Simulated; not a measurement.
**TaO2 monolayer (1T): the cell at rest**

Aim: bring TaO2 monolayer (1T) to small forces and stress, as phonons need.

Main program and level: unnamed code; DFT PBE, scalar-relativistic, plane waves, PAW.

### Step 1. Starting point

The cell holds 3 atoms: 1 Ta and 2 O. Its edges and angles: a = 2.960 Å, b = 2.960 Å, c = 20.000 Å, α = 90.0°, β = 90.0°, γ = 120.0°. Vacuum lies along c.

Structure file:

```cif
data_structure
_symmetry_space_group_name_H-M 'P 1'
_symmetry_Int_Tables_number 1
_cell_length_a 2.9600
_cell_length_b 2.9600
_cell_length_c 20.0000
_cell_angle_alpha 90.000
_cell_angle_beta 90.000
_cell_angle_gamma 120.000
_cell_volume 151.76
loop_
_atom_site_label
_atom_site_type_symbol
_atom_site_fract_x
_atom_site_fract_y
_atom_site_fract_z
_atom_site_occupancy
Ta1 Ta 0.00000 0.00000 0.50000 1
O2 O 0.33333 0.66667 0.55635 1
O3 O 0.66667 0.33333 0.44365 1
```

### Step 2. Probe on a coarse mesh

A quick single point on a coarse mesh tells whether the cell has a gap and how far it is from rest, which sets the k mesh and smearing that follow.

The program solves this slab on a cell height of its own, 28.3 Å, in place of the one typed.

input.yaml reads:

```yaml
crystal:
  lattice:
    - [2.96, 0.0, 0.0]
    - [-1.48, 2.56344, 0.0]
    - [0.0, 0.0, 20.0]
  atoms:
    - { symbol: Ta, position: [0.0, 0.0, 0.5] }
    - { symbol: O, position: [0.333333, 0.666667, 0.55635] }
    - { symbol: O, position: [0.666667, 0.333333, 0.44365] }
  periodic: [true, true, false]
kpoints:
  mp_grid: { grid: [9, 9, 1] }
hamiltonian:
  xc: pbe
scf:
  occupations: { method: gaussian, width: 0.1 }
output:
  forces: true
  stress: true
  eigenvalues: true
```

Launch:

```
$ dft run input.yaml --threads 8 --pin off --max-ram 14336MiB --backend cpu --events-out ev --progress --plain --runs-dir out
```

Numbers of over 12 decimals in the logs are rounded to 6 here.

The program printed:

```text
[...]
--- Band table (eV; the first three rows and the last of 12) ---
  k-point 0: bands = [... 9 lower, -9.8443, -9.1854, -9.1854, -4.8407, -4.8407, -3.3792, -2.0278, -0.4088]
  k-point 1: bands = [... 9 lower, -9.8962, -9.5390, -9.4256, -4.9613, -4.4717, -3.3583, -1.4822, -0.5518]
  k-point 2: bands = [... 9 lower, -11.1756, -9.8089, -9.2253, -5.2962, -3.6412, -3.1786, -0.9235, 0.0543]
  k-point 11: bands = [... 9 lower, -10.6962, -10.6962, -9.9585, -3.8496, -3.5007, -3.5007, 1.2451, 1.2451]
[key lines of the parts left out:]
SCF converged after 6 iterations
Free energy (F): -11068.992534 eV
Fermi energy:    -5.110067 eV
P = ½ c Tr σ = 8.3924 N/m
```

The job ended after 0.54 s (8 threads of Arm Neoverse V2, shared host; peak memory 0.53 GiB).

This run has no spin polarisation although its electron count is odd.

This step gave:

* gap on the k-mesh: 0 eV
* area per atom: 2.529 Å²

The coarse mesh shows no gap.

### Step 3. Coarse relaxation

A rough relaxation comes first, because large forces or stress need no tight tolerances yet.

The program solves this slab on a cell height of its own, 28.3 Å, in place of the one typed.

Changes to input.yaml since step 2:

```diff
@@ -20 +20,6 @@
   eigenvalues: true
+relax:
+  adjacent_minimum: "off"
+  f_tol: 0.05
+  max_steps: 80
+  cell: { stress_2d_tol: 0.02 }
```

The program printed:

```text
[...]
Crystal: 3 atoms, lattice volume = 214.795 Å³
Basis set: ecut = 420 eV, 4103 PW (Γ), exchange–correlation on 40×40×384 points (8 copies of the dense FFT grid, shifted against one another)
Bands: 17, of which v1, the nominal top of the filled ones, is band 13 counted from 1 (12 counted from 0)
Symmetry: 12 space group operations
[...]
F+E_penalty+E_count = -11069.09396925 eV   max|allowed force component| = 5.723e-5 eV/Å   (the final SCF, on the basis selected at the relaxed cell)
  cell:  # Å, volume = 226.7055 Å³
    - [3.040963, 0.0, 0.0]
    - [-1.520482, 2.633551, 0.0]
    - [0.0, 0.0, 28.308]
  atoms:
    - { symbol: Ta, position: [0, 0, 0.353257] }
    - { symbol: O, position: [0.333333, 0.666667, 0.392909] }
    - { symbol: O, position: [0.666667, 0.333333, 0.313605] }
[key lines of the parts left out:]
SCF converged after 6 iterations
Free energy (F): -11069.093969 eV
Fermi energy:    -5.090302 eV
P = ½ c Tr σ = 0.0052 N/m
```

Wall time 4.9 s (8 threads); peak memory 0.58 GiB.

Step by step:

| step | energy less that of the first step (eV) | largest force component (eV/Å) | volume (Å³) |
| --- | --- | --- | --- |
| 1 | 0.0000 | 0.8286 | 214.79 |
| 2 | -0.0884 | 0.0521 | 227.07 |
| 3 | -0.0898 | 0.0080 | 226.02 |
| 4 | -0.0898 | 0.0005 | 226.01 |
| 5* | -0.1012 | 0.0012 | 226.01 |
| 6 | -0.1010 | 0.0003 | 226.64 |
| 7 | -0.1010 | 0.0002 | 226.71 |
| 8* | -0.1014 | 0.0001 | 226.71 |

Relaxation steps marked * repeat the geometry before them on a plane-wave basis chosen anew for their cell, so energy and pressure can jump there.

Forces are held to the 12 operations that the run works with; a distortion that breaks them can't arise in this run.

| cell as run | before | after | change |
| --- | --- | --- | --- |
| a (Å) | 2.960 | 3.041 | +2.7 % |
| b (Å) | 2.960 | 3.041 | +2.7 % |

The relaxed structure:

```
Ta O
1.0
     3.04096    0.00000    0.00000
    -1.52048    2.63355    0.00000
     0.00000    0.00000   28.30800
Ta O
1 2
Direct
  0.00000 0.00000 0.35326
  0.33333 0.66667 0.39291
  0.66667 0.33333 0.31360
```

Numbers from this step:

```
area per atom : 2.67 Å²
```

The relaxation ends with a largest force component of 5.7e-5 eV/Å.

### Step 4. Bringing the structure to rest

Harmonic phonons are second derivatives at a point where the forces vanish, and they are wanted at zero stress, so atoms and cell are relaxed first.

input.yaml reads:

```yaml
crystal:
  lattice:
    - [3.0409631738, 0.0, 0.0]
    - [-1.5204815869, 2.6335513605, 0.0]
    - [0.0, 0.0, 28.308]
  atoms:
    - { symbol: Ta, position: [0.0, 0.0, 0.3532570298] }
    - { symbol: O, position: [0.3333333333, 0.6666666667, 0.3929092837] }
    - { symbol: O, position: [0.6666666667, 0.3333333333, 0.3136047759] }
  periodic: [true, true, false]
kpoints:
  mp_grid: { grid: [15, 15, 1] }
hamiltonian:
  xc: pbe
scf:
  occupations: { method: gaussian, width: 0.1 }
output:
  forces: true
  stress: true
  eigenvalues: true
  write_density: true
  write_potential: true
  elf: true
  volumetric_format: npy
relax:
  adjacent_minimum: "off"
  f_tol: 0.005
  max_steps: 80
  cell: { stress_2d_tol: 0.02 }
```

The program printed:

```text
[...]
Crystal: 3 atoms, lattice volume = 226.706 Å³
Basis set: ecut = 420 eV, 4403 PW (Γ), exchange–correlation on 48×48×384 points (8 copies of the dense FFT grid, shifted against one another)
Bands: 17, of which v1, the nominal top of the filled ones, is band 13 counted from 1 (12 counted from 0)
[... 1 set-up line as in the run before ...]
[...]
k-points: 27 of 225
[...]
SCF iter   1: F=—  HF=-11069.089884 eV  |F-HF|=—  |Δ(HF+E_count)|=         —  Δρ=2.94e-3  dr2=1.35e-2  ethr=1.77e-3  ⟨swp⟩=12.0  Hψ=4038  notcnv=0
[...]
SCF iter   6: F=-11069.090669 eV  HF=-11069.090669 eV  |F-HF|=1.18e-7  |Δ(HF+E_count)|=   4.98e-7  Δρ=1.94e-6  dr2=6.27e-9  ethr=4.00e-10  ⟨swp⟩=23.9  Hψ=5797  notcnv=0
SCF 1 converged in 6 iterations: F = -11069.090669 eV  dr2 = 6.27e-9
[...]
relax step   1: F+E_penalty+E_count = -11069.09066892 eV  Δ(F+E_penalty+E_count) = +0.000e0 eV  max|allowed force component| = 1.394e-2 eV/Å  Δτ_max = 0.0000 Å  P = +0.044 N/m  Ω = 226.706 Å³  fix = [c, alpha, beta]  reactions: c +0.000 N/m  (6 SCF iters, dr2 threshold 1.00e-7 eV, accepted)
Crystal: 3 atoms, lattice volume = 226.970 Å³
[...]
SCF iter   5: F=-11069.090513 eV  HF=-11069.090513 eV  |F-HF|=6.37e-9  |Δ(HF+E_count)|=   1.95e-7  Δρ=7.17e-7  dr2=1.06e-9  ethr=4.86e-11  ⟨swp⟩=19.3  Hψ=4986  notcnv=0
SCF 2 converged in 5 iterations: F = -11069.090513 eV  dr2 = 1.06e-9
relax step   2: F+E_penalty+E_count = -11069.09051263 eV  Δ(F+E_penalty+E_count) = +1.563e-4 eV  max|allowed force component| = 4.826e-3 eV/Å  Δτ_max = 0.0019 Å  P = -0.004 N/m  Ω = 226.970 Å³  energy of the carried Pulay correction = -1.854e-4 eV  fix = [c, alpha, beta]  reactions: c -0.000 N/m  (5 SCF iters, dr2 threshold 1.21e-8 eV, accepted)
[...]
SCF iter   1: F=—  HF=-11069.090554 eV  |F-HF|=—  |Δ(HF+E_count)|=         —  Δρ=5.80e-6  dr2=8.10e-9  ethr=1.78e-7  ⟨swp⟩=6.7  Hψ=6401  notcnv=0
eigensolver tolerance schedule: the retry pair's looser diagonalisation over-reported the residual by 5479.97 of it (diagonalisation noise at 0.46 of the residual, at the tolerance the schedule requests for it); recorded, not acted on — ethr = c·dr2/N_el stays at c = 1.0e-1
[...]
SCF iter   2: F=—  HF=-11069.090684 eV  |F-HF|=—  |Δ(HF+E_count)|=   1.30e-4  Δρ=1.44e-6  dr2=3.80e-9  ethr=3.24e-11  ⟨swp⟩=6.1  Hψ=1780  notcnv=0
[...]
SCF iter   5: F=-11069.090684 eV  HF=-11069.090684 eV  |F-HF|=3.27e-11  |Δ(HF+E_count)|=  3.04e-10  Δρ=2.45e-8  dr2=1.14e-12  ethr=1.00e-12  ⟨swp⟩=16.4  Hψ=3575  notcnv=0
SCF 3 converged in 5 iterations: F = -11069.090684 eV  dr2 = 1.14e-12
relax step   3: F+E_penalty+E_count = -11069.09068443 eV  Δ(F+E_penalty+E_count) = -1.718e-4 eV  max|allowed force component| = 4.880e-3 eV/Å  Δτ_max = 0.0000 Å  P = +0.001 N/m  Ω = 226.970 Å³  fix = [c, alpha, beta]  reactions: c +0.000 N/m  stress off target by 5.76e-4 N/m on what of the cell is left free  SCF on the basis re-selected at this cell (its energy is not comparable with the rows above)  (5 SCF iters)
[...]
SCF converged after 5 iterations
Free energy (F): -11069.090684 eV
[...]
Internal energy: -11069.080968 eV  (E = F + TS)
E sigma→0 (E₀):  -11069.085826 eV
Entropy (-TS):   -0.009717 eV (-3.239 meV/atom)
Fermi energy:    -5.078686 eV
[...]
--- Forces (eV/Å), atoms counted from 1 ---
  atom   1  Ta     0.00000000     0.00000000     0.00000000
  atom   2  O     -0.00000000    -0.00000000     0.00488014
  atom   3  O      0.00000000     0.00000000    -0.00488014
  max |Σ_I F_I| component: 1.85e-17 eV/Å
--- 2D stress c σ (N/m, compression-positive) ---
        0.000576       0.000000      -0.000000
        0.000000       0.000576      -0.000000
       -0.000000      -0.000000       0.000000
  P = ½ c Tr σ = 0.0006 N/m
--- Band table (eV; the first three rows and the last of 27) ---
  k-point 0: bands = [... 9 lower, -9.6297, -9.1422, -9.1422, -4.9311, -4.9311, -3.4405, -2.3287, -0.4674]
  k-point 1: bands = [... 9 lower, -9.5425, -9.3828, -9.2302, -4.9546, -4.8022, -3.4251, -2.1349, -0.5920]
  k-point 2: bands = [... 9 lower, -10.0241, -9.4432, -9.3037, -5.0448, -4.4632, -3.3885, -1.6425, -0.8087]
  k-point 26: bands = [... 9 lower, -10.4900, -10.4900, -9.8686, -4.1460, -3.6133, -3.6133, 0.6080, 0.6080]
--- Relaxed structure (2 steps of the walk, 2 accepted, 1 SCFs on fresh bases) ---
[...]
cell:  # Å, volume = 226.9697 Å³
    - [3.042735, 0.0, 0]
    - [-1.521367, 2.635085, 0]
    - [0, 0, 28.308]
  atoms:
    - { symbol: Ta, position: [0, 0, 0.3532570298] }
    - { symbol: O, position: [0.333333, 0.666667, 0.392841] }
    - { symbol: O, position: [0.666667, 0.333333, 0.313674] }
```

The job ended after 3.3 s (8 threads; peak memory 0.66 GiB; 22 s of CPU time).

Little changed from the start: no atom moved by 0.005 Å and no cell edge by 0.1 %.

Numbers from this step:

```yaml
area_per_atom: 2.673 Å²
```

ELF in the ac plane at fractional y = 0.333, with atoms of O within 0.2 Å of it. It is the smooth field of the valence electrons, not physical close to the nuclei.

Ten even steps from '0' (0.00) to '9' (0.81), each cell a mean:
```
0000000000000000
0000000000000000
0000000000000000
0000000000000000
0000000000000000
0000000000000000
0000000000000000
0000000000000000
0000000000000000
0000000000000000
0000000000000000
0000000000000000
0000000000000000
1222211000000000
4566553210000113
2333321245555432
4210137999778997
1000002345555432
0000000000000000
0000000000000000
0000000000000000
0000000000000000
0000000000000000
0000000000000000
```
Columns run along a (3.0 Å), rows up along c (28.3 Å). Atoms in or near the plane, at fractional coordinates: O at (0.67, 0.31).

Electrostatic potential energy in the ac plane at fractional y = 0.333, with atoms of O within 0.2 Å of it. With pseudopotentials it is smooth inside the atoms' cores, unlike the true potential.

Ten even steps from '0' (-18 eV) to '9' (0 eV), each cell a mean:
```
9999999999999999
9999999999999999
9999999999999999
9999999999999999
9999999999999999
9999999999999999
9999999999999999
9999999999999999
9999999999999999
9999999999999999
9999999999999999
9999999999999999
9999999999999999
9999999999999999
6544556777887776
0000001344444431
6666667410000026
9999999999999999
9999999999999999
9999999999999999
9999999999999999
9999999999999999
9999999999999999
9999999999999999
```
Columns run along a (3.0 Å; values clipped at the 3rd and 97th percentile), rows up along c (28.3 Å). Atoms in or near the plane, at fractional coordinates: O at (0.67, 0.31).

Valence density in the ac plane at fractional y = 0.333, with atoms of O within 0.2 Å of it. It is the smooth field of the valence electrons, not physical close to the nuclei.

Ten steps, logarithmic in the rise over the least value, from '0' (0.0 e/Å³) to '9' (5.1 e/Å³), each cell a mean:
```
0000000000000000
0000000000000000
0000000000000000
0000000000000000
0000000000000000
0000000000000000
0000000000000000
0000000000000000
0000000000000000
0000000000000000
0000000000000000
0000000000000000
0000000000000000
1111111000000000
4455543322111223
5566554455665544
4322334679999865
0000001122332211
0000000000000000
0000000000000000
0000000000000000
0000000000000000
0000000000000000
0000000000000000
```
Columns run along a (3.0 Å), rows up along c (28.3 Å). Atoms in or near the plane, at fractional coordinates: O at (0.67, 0.31).

### Step 5. Relaxing to small forces for the phonons

Phonons need a cell at rest on their own settings, so the relaxation is repeated with tight tolerances on forces and stress, using the mesh and the filling of the phonon run that follows.

input.yaml, the sections that differ from step 4:

```yaml
crystal:
  lattice:
    - [3.0427345195, 0.0, 0.0]
    - [-1.5213672598, 2.6350853909, 0.0]
    - [0.0, 0.0, 28.308]
  atoms:
    - { symbol: Ta, position: [0.0, 0.0, 0.3532570298] }
    - { symbol: O, position: [0.3333333333, 0.6666666667, 0.3928405199] }
    - { symbol: O, position: [0.6666666667, 0.3333333333, 0.3136735397] }
  periodic: [true, true, false]
kpoints:
  mp_grid: { grid: [18, 18, 1] }
scf:
  occupations: { method: methfessel_paxton, width: 0.15 }
relax:
  adjacent_minimum: "off"
  f_tol: 0.001
  max_steps: 60
  cell: { stress_2d_tol: 0.002 }
# hamiltonian, output: as in step 4
```

The program printed:

```text
[...]
Crystal: 3 atoms, lattice volume = 226.970 Å³
Basis set: ecut = 420 eV, 4403 PW (Γ), exchange–correlation on 48×48×384 points (8 copies of the dense FFT grid, shifted against one another)
Bands: 17, of which v1, the nominal top of the filled ones, is band 13 counted from 1 (12 counted from 0)
[... 1 set-up line as in the run before ...]
[...]
k-points: 37 of 324
[...]
--- Relaxed structure (2 steps of the walk, 2 accepted, 1 SCFs on fresh bases) ---
[...]
cell:  # Å, volume = 226.9986 Å³
    - [3.042928, 2.886939255071049e-11, 0]
    - [-1.521464, 2.635253, 0]
    - [0, 0, 28.308]
  atoms:
    - { symbol: Ta, position: [0, 0, 0.3532570298] }
    - { symbol: O, position: [0.333333, 0.666667, 0.392837] }
    - { symbol: O, position: [0.666667, 0.333333, 0.313677] }
[key lines of the parts left out:]
SCF converged after 7 iterations
Free energy (F): -11069.083375 eV
Fermi energy:    -5.067216 eV
P = ½ c Tr σ = 0.0007 N/m
```

Elapsed: 4.3 s, on 8 threads; peak memory 0.69 GiB.

Little changed from the start: no atom moved by 0.005 Å and no cell edge by 0.1 %.

Valence density in the ac plane at fractional y = 0.333, with atoms of O within 0.2 Å of it. It is the smooth field of the valence electrons, not physical close to the nuclei.

Ten steps, logarithmic in the rise over the least value, from '0' (0.0 e/Å³) to '9' (5.1 e/Å³), each cell a mean:
```
0000000000000000
0000000000000000
0000000000000000
0000000000000000
0000000000000000
0000000000000000
0000000000000000
0000000000000000
0000000000000000
0000000000000000
0000000000000000
0000000000000000
0000000000000000
1111111000000000
4455543322111223
5566554455665544
4322334679999865
0000001122332211
0000000000000000
0000000000000000
0000000000000000
0000000000000000
0000000000000000
0000000000000000
```
Columns run along a (3.0 Å), rows up along c (28.3 Å). Atoms in or near the plane, at fractional coordinates: O at (0.67, 0.31).

Electrostatic potential energy in the ac plane at fractional y = 0.333, with atoms of O within 0.2 Å of it. With pseudopotentials it is smooth inside the atoms' cores, unlike the true potential.

Values in eV, 24 rows by 16 columns, each cell a mean:
```
  0   0   0   0   0   0   0   0   0   0   0   0   0   0   0   0
  0   0   0   0   0   0   0   0   0   0   0   0   0   0   0   0
  0   0   0   0   0   0   0   0   0   0   0   0   0   0   0   0
  0   0   0   0   0   0   0   0   0   0   0   0   0   0   0   0
  0   0   0   0   0   0   0   0   0   0   0   0   0   0   0   0
  0   0   0   0   0   0   0   0   0   0   0   0   0   0   0   0
  0   0   0   0   0   0   0   0   0   0   0   0   0   0   0   0
  0   0   0   0   0   0   0   0   0   0   0   0   0   0   0   0
  0   0   0   0   0   0   0   0   0   0   0   0   0   0   0   0
  0   0   0   0   0   0   0   0   0   0   0   0   0   0   0   0
  0   0   0   0   0   0   0   0   0   0   0   0   0   0   0   0
  0   0   0   0   0   0   0   0   0   0   0   0   0   0   0   0
  0   0   0   0   0   0   0   0   0   0   0   0   0   0   0   0
 -1  -1  -1  -1  -1  -1   0   0   0   0   0   0   0   0   0   0
 -7  -9  -9 -10  -9  -8  -6  -5  -4  -4  -4  -4  -4  -4  -5  -6
-18 -18 -18 -18 -18 -18 -16 -12 -11 -10 -10 -10 -10 -10 -12 -15
 -6  -6  -7  -7  -6  -6  -5 -11 -16 -17 -18 -18 -17 -17 -13  -6
  0   0   0   0   0   0   0   0   0  -1  -1  -1  -1  -1   0   0
  0   0   0   0   0   0   0   0   0   0   0   0   0   0   0   0
  0   0   0   0   0   0   0   0   0   0   0   0   0   0   0   0
  0   0   0   0   0   0   0   0   0   0   0   0   0   0   0   0
  0   0   0   0   0   0   0   0   0   0   0   0   0   0   0   0
  0   0   0   0   0   0   0   0   0   0   0   0   0   0   0   0
  0   0   0   0   0   0   0   0   0   0   0   0   0   0   0   0
```
Columns run along a (3.0 Å; values clipped at the 3rd and 97th percentile), rows up along c (28.3 Å). Atoms in or near the plane, at fractional coordinates: O at (0.67, 0.31).

ELF in the ac plane at fractional y = 0.333, with atoms of O within 0.2 Å of it. It is the smooth field of the valence electrons, not physical close to the nuclei.

Values, 24 rows by 16 columns, each cell a mean:
```
0.00 0.00 0.00 0.00 0.00 0.00 0.00 0.00 0.00 0.00 0.00 0.00 0.00 0.00 0.00 0.00
0.00 0.00 0.00 0.00 0.00 0.00 0.00 0.00 0.00 0.00 0.00 0.00 0.00 0.00 0.00 0.00
0.00 0.00 0.00 0.00 0.00 0.00 0.00 0.00 0.00 0.00 0.00 0.00 0.00 0.00 0.00 0.00
0.00 0.00 0.00 0.00 0.00 0.00 0.00 0.00 0.00 0.00 0.00 0.00 0.00 0.00 0.00 0.00
0.00 0.00 0.00 0.00 0.00 0.00 0.00 0.00 0.00 0.00 0.00 0.00 0.00 0.00 0.00 0.00
0.00 0.00 0.00 0.00 0.00 0.00 0.00 0.00 0.00 0.00 0.00 0.00 0.00 0.00 0.00 0.00
0.00 0.00 0.00 0.00 0.00 0.00 0.00 0.00 0.00 0.00 0.00 0.00 0.00 0.00 0.00 0.00
0.00 0.00 0.00 0.00 0.00 0.00 0.00 0.00 0.00 0.00 0.00 0.00 0.00 0.00 0.00 0.00
0.00 0.00 0.00 0.00 0.00 0.00 0.00 0.00 0.00 0.00 0.00 0.00 0.00 0.00 0.00 0.00
0.00 0.00 0.00 0.00 0.00 0.00 0.00 0.00 0.00 0.00 0.00 0.00 0.00 0.00 0.00 0.00
0.00 0.00 0.00 0.00 0.00 0.00 0.00 0.00 0.00 0.00 0.00 0.00 0.00 0.00 0.00 0.00
0.00 0.00 0.00 0.00 0.00 0.00 0.00 0.00 0.00 0.00 0.00 0.00 0.00 0.00 0.00 0.00
0.00 0.00 0.00 0.00 0.00 0.00 0.00 0.00 0.00 0.00 0.00 0.00 0.00 0.00 0.00 0.00
0.13 0.19 0.23 0.24 0.21 0.16 0.10 0.05 0.02 0.01 0.00 0.00 0.00 0.01 0.03 0.07
0.37 0.46 0.51 0.52 0.48 0.41 0.30 0.20 0.12 0.08 0.06 0.06 0.07 0.09 0.15 0.26
0.19 0.25 0.31 0.31 0.26 0.18 0.16 0.23 0.34 0.42 0.46 0.46 0.44 0.37 0.26 0.18
0.39 0.17 0.08 0.08 0.12 0.30 0.57 0.76 0.81 0.75 0.63 0.61 0.72 0.80 0.79 0.65
0.09 0.03 0.01 0.01 0.02 0.07 0.16 0.27 0.36 0.42 0.46 0.46 0.44 0.39 0.30 0.20
0.00 0.00 0.00 0.00 0.00 0.00 0.00 0.01 0.01 0.01 0.01 0.02 0.01 0.01 0.01 0.00
0.00 0.00 0.00 0.00 0.00 0.00 0.00 0.00 0.00 0.00 0.00 0.00 0.00 0.00 0.00 0.00
0.00 0.00 0.00 0.00 0.00 0.00 0.00 0.00 0.00 0.00 0.00 0.00 0.00 0.00 0.00 0.00
0.00 0.00 0.00 0.00 0.00 0.00 0.00 0.00 0.00 0.00 0.00 0.00 0.00 0.00 0.00 0.00
0.00 0.00 0.00 0.00 0.00 0.00 0.00 0.00 0.00 0.00 0.00 0.00 0.00 0.00 0.00 0.00
0.00 0.00 0.00 0.00 0.00 0.00 0.00 0.00 0.00 0.00 0.00 0.00 0.00 0.00 0.00 0.00
```
Columns run along a (3.0 Å), rows up along c (28.3 Å). Atoms in or near the plane, at fractional coordinates: O at (0.67, 0.31).

The largest force component left is 0.28 meV/Å, within the tolerances set.

### Step 6. Outcome

```
space group after relaxation (within 0.01 Å) : P-3m1
lattice constant a                           : 3.043 Å
lattice constant b                           : 3.043 Å
area per atom                                : 2.67 Å²
```

**Reading.** The largest force component left is 0.28 meV/Å, within the tolerances set. The relaxation keeps the symmetry of its start, so it says nothing on stability against lower symmetry. The runs are without spin polarisation, although the cell has an odd electron count. Spin-orbit coupling is left out, which can matter for the heavy elements here. The starting cell was built on a prototype and not taken from a measurement.

[Logs are printed without paths, hosts, clocks, repeated set-up lines and the standing remarks that a program may print on its own settings, such as how far it seeks lower states.]

[Hosts, paths, dates, database ids (printed as entryN), source tags and the programs' standing remarks are cut or masked in the printed files.]
